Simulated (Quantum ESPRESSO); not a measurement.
# Energy and gap at +3 % biaxial strain: puckered SnTe, 1 layer

Method. Quantum ESPRESSO 7.5 driven by ASE, PBE, GBRV ultrasoft, ESM (bc1); atomic heights clamped; cell area 20.967 Å² at zero strain.

| strain (%) | energy (meV a cell) | gap on the mesh (eV) |
| --- | --- | --- |
| −3 | 83.50 | 0.810 |
| −1.5 | 18.31 | 0.851 |
| 0 | 0.00 | 0.894 |
| +1.5 | 21.26 | 0.937 |

One more run was made and is withheld. What are energy and gap at +3 %, and how stiff is the sheet?

**Fit.** About zero, E'' = (18.31 + 21.26 − 2 × 0.00)/1.5² = 17.59 meV per %² and E' = (21.26 − 18.31)/3 = 0.98 meV per %. With E = A K ε², where K = (C11 + C22)/2 + C12 (C11 + C12 for a hexagonal sheet), K = 17.59 × 10/(2 × 20.967) × 16.02 = 67 N/m. The parabola gives E(+3 %) = 0.00 + 3 × (0.98) + 4.5 × 17.59 = 82.1 meV. Continuing the last slope, the gap is 2 × 0.937 − 0.894 = 0.980 eV.

What the calculation gave: E = 75.7 meV and the gap 0.979 eV. The parabola misses by +6.4 meV, too high, since bonds soften under tension. The gap's line misses by +0.001 eV.

Caveats: Clamped heights stiffen sheets with several planes. Semilocal gap, no spin-orbit coupling.

Run time: 8.5 min on 4 MPI ranks of Arm Neoverse V2, shared host (Quantum ESPRESSO, whole script of 5 runs, PBE, SnTe, k-mesh 8×8×1, cutoff 40 Ry).
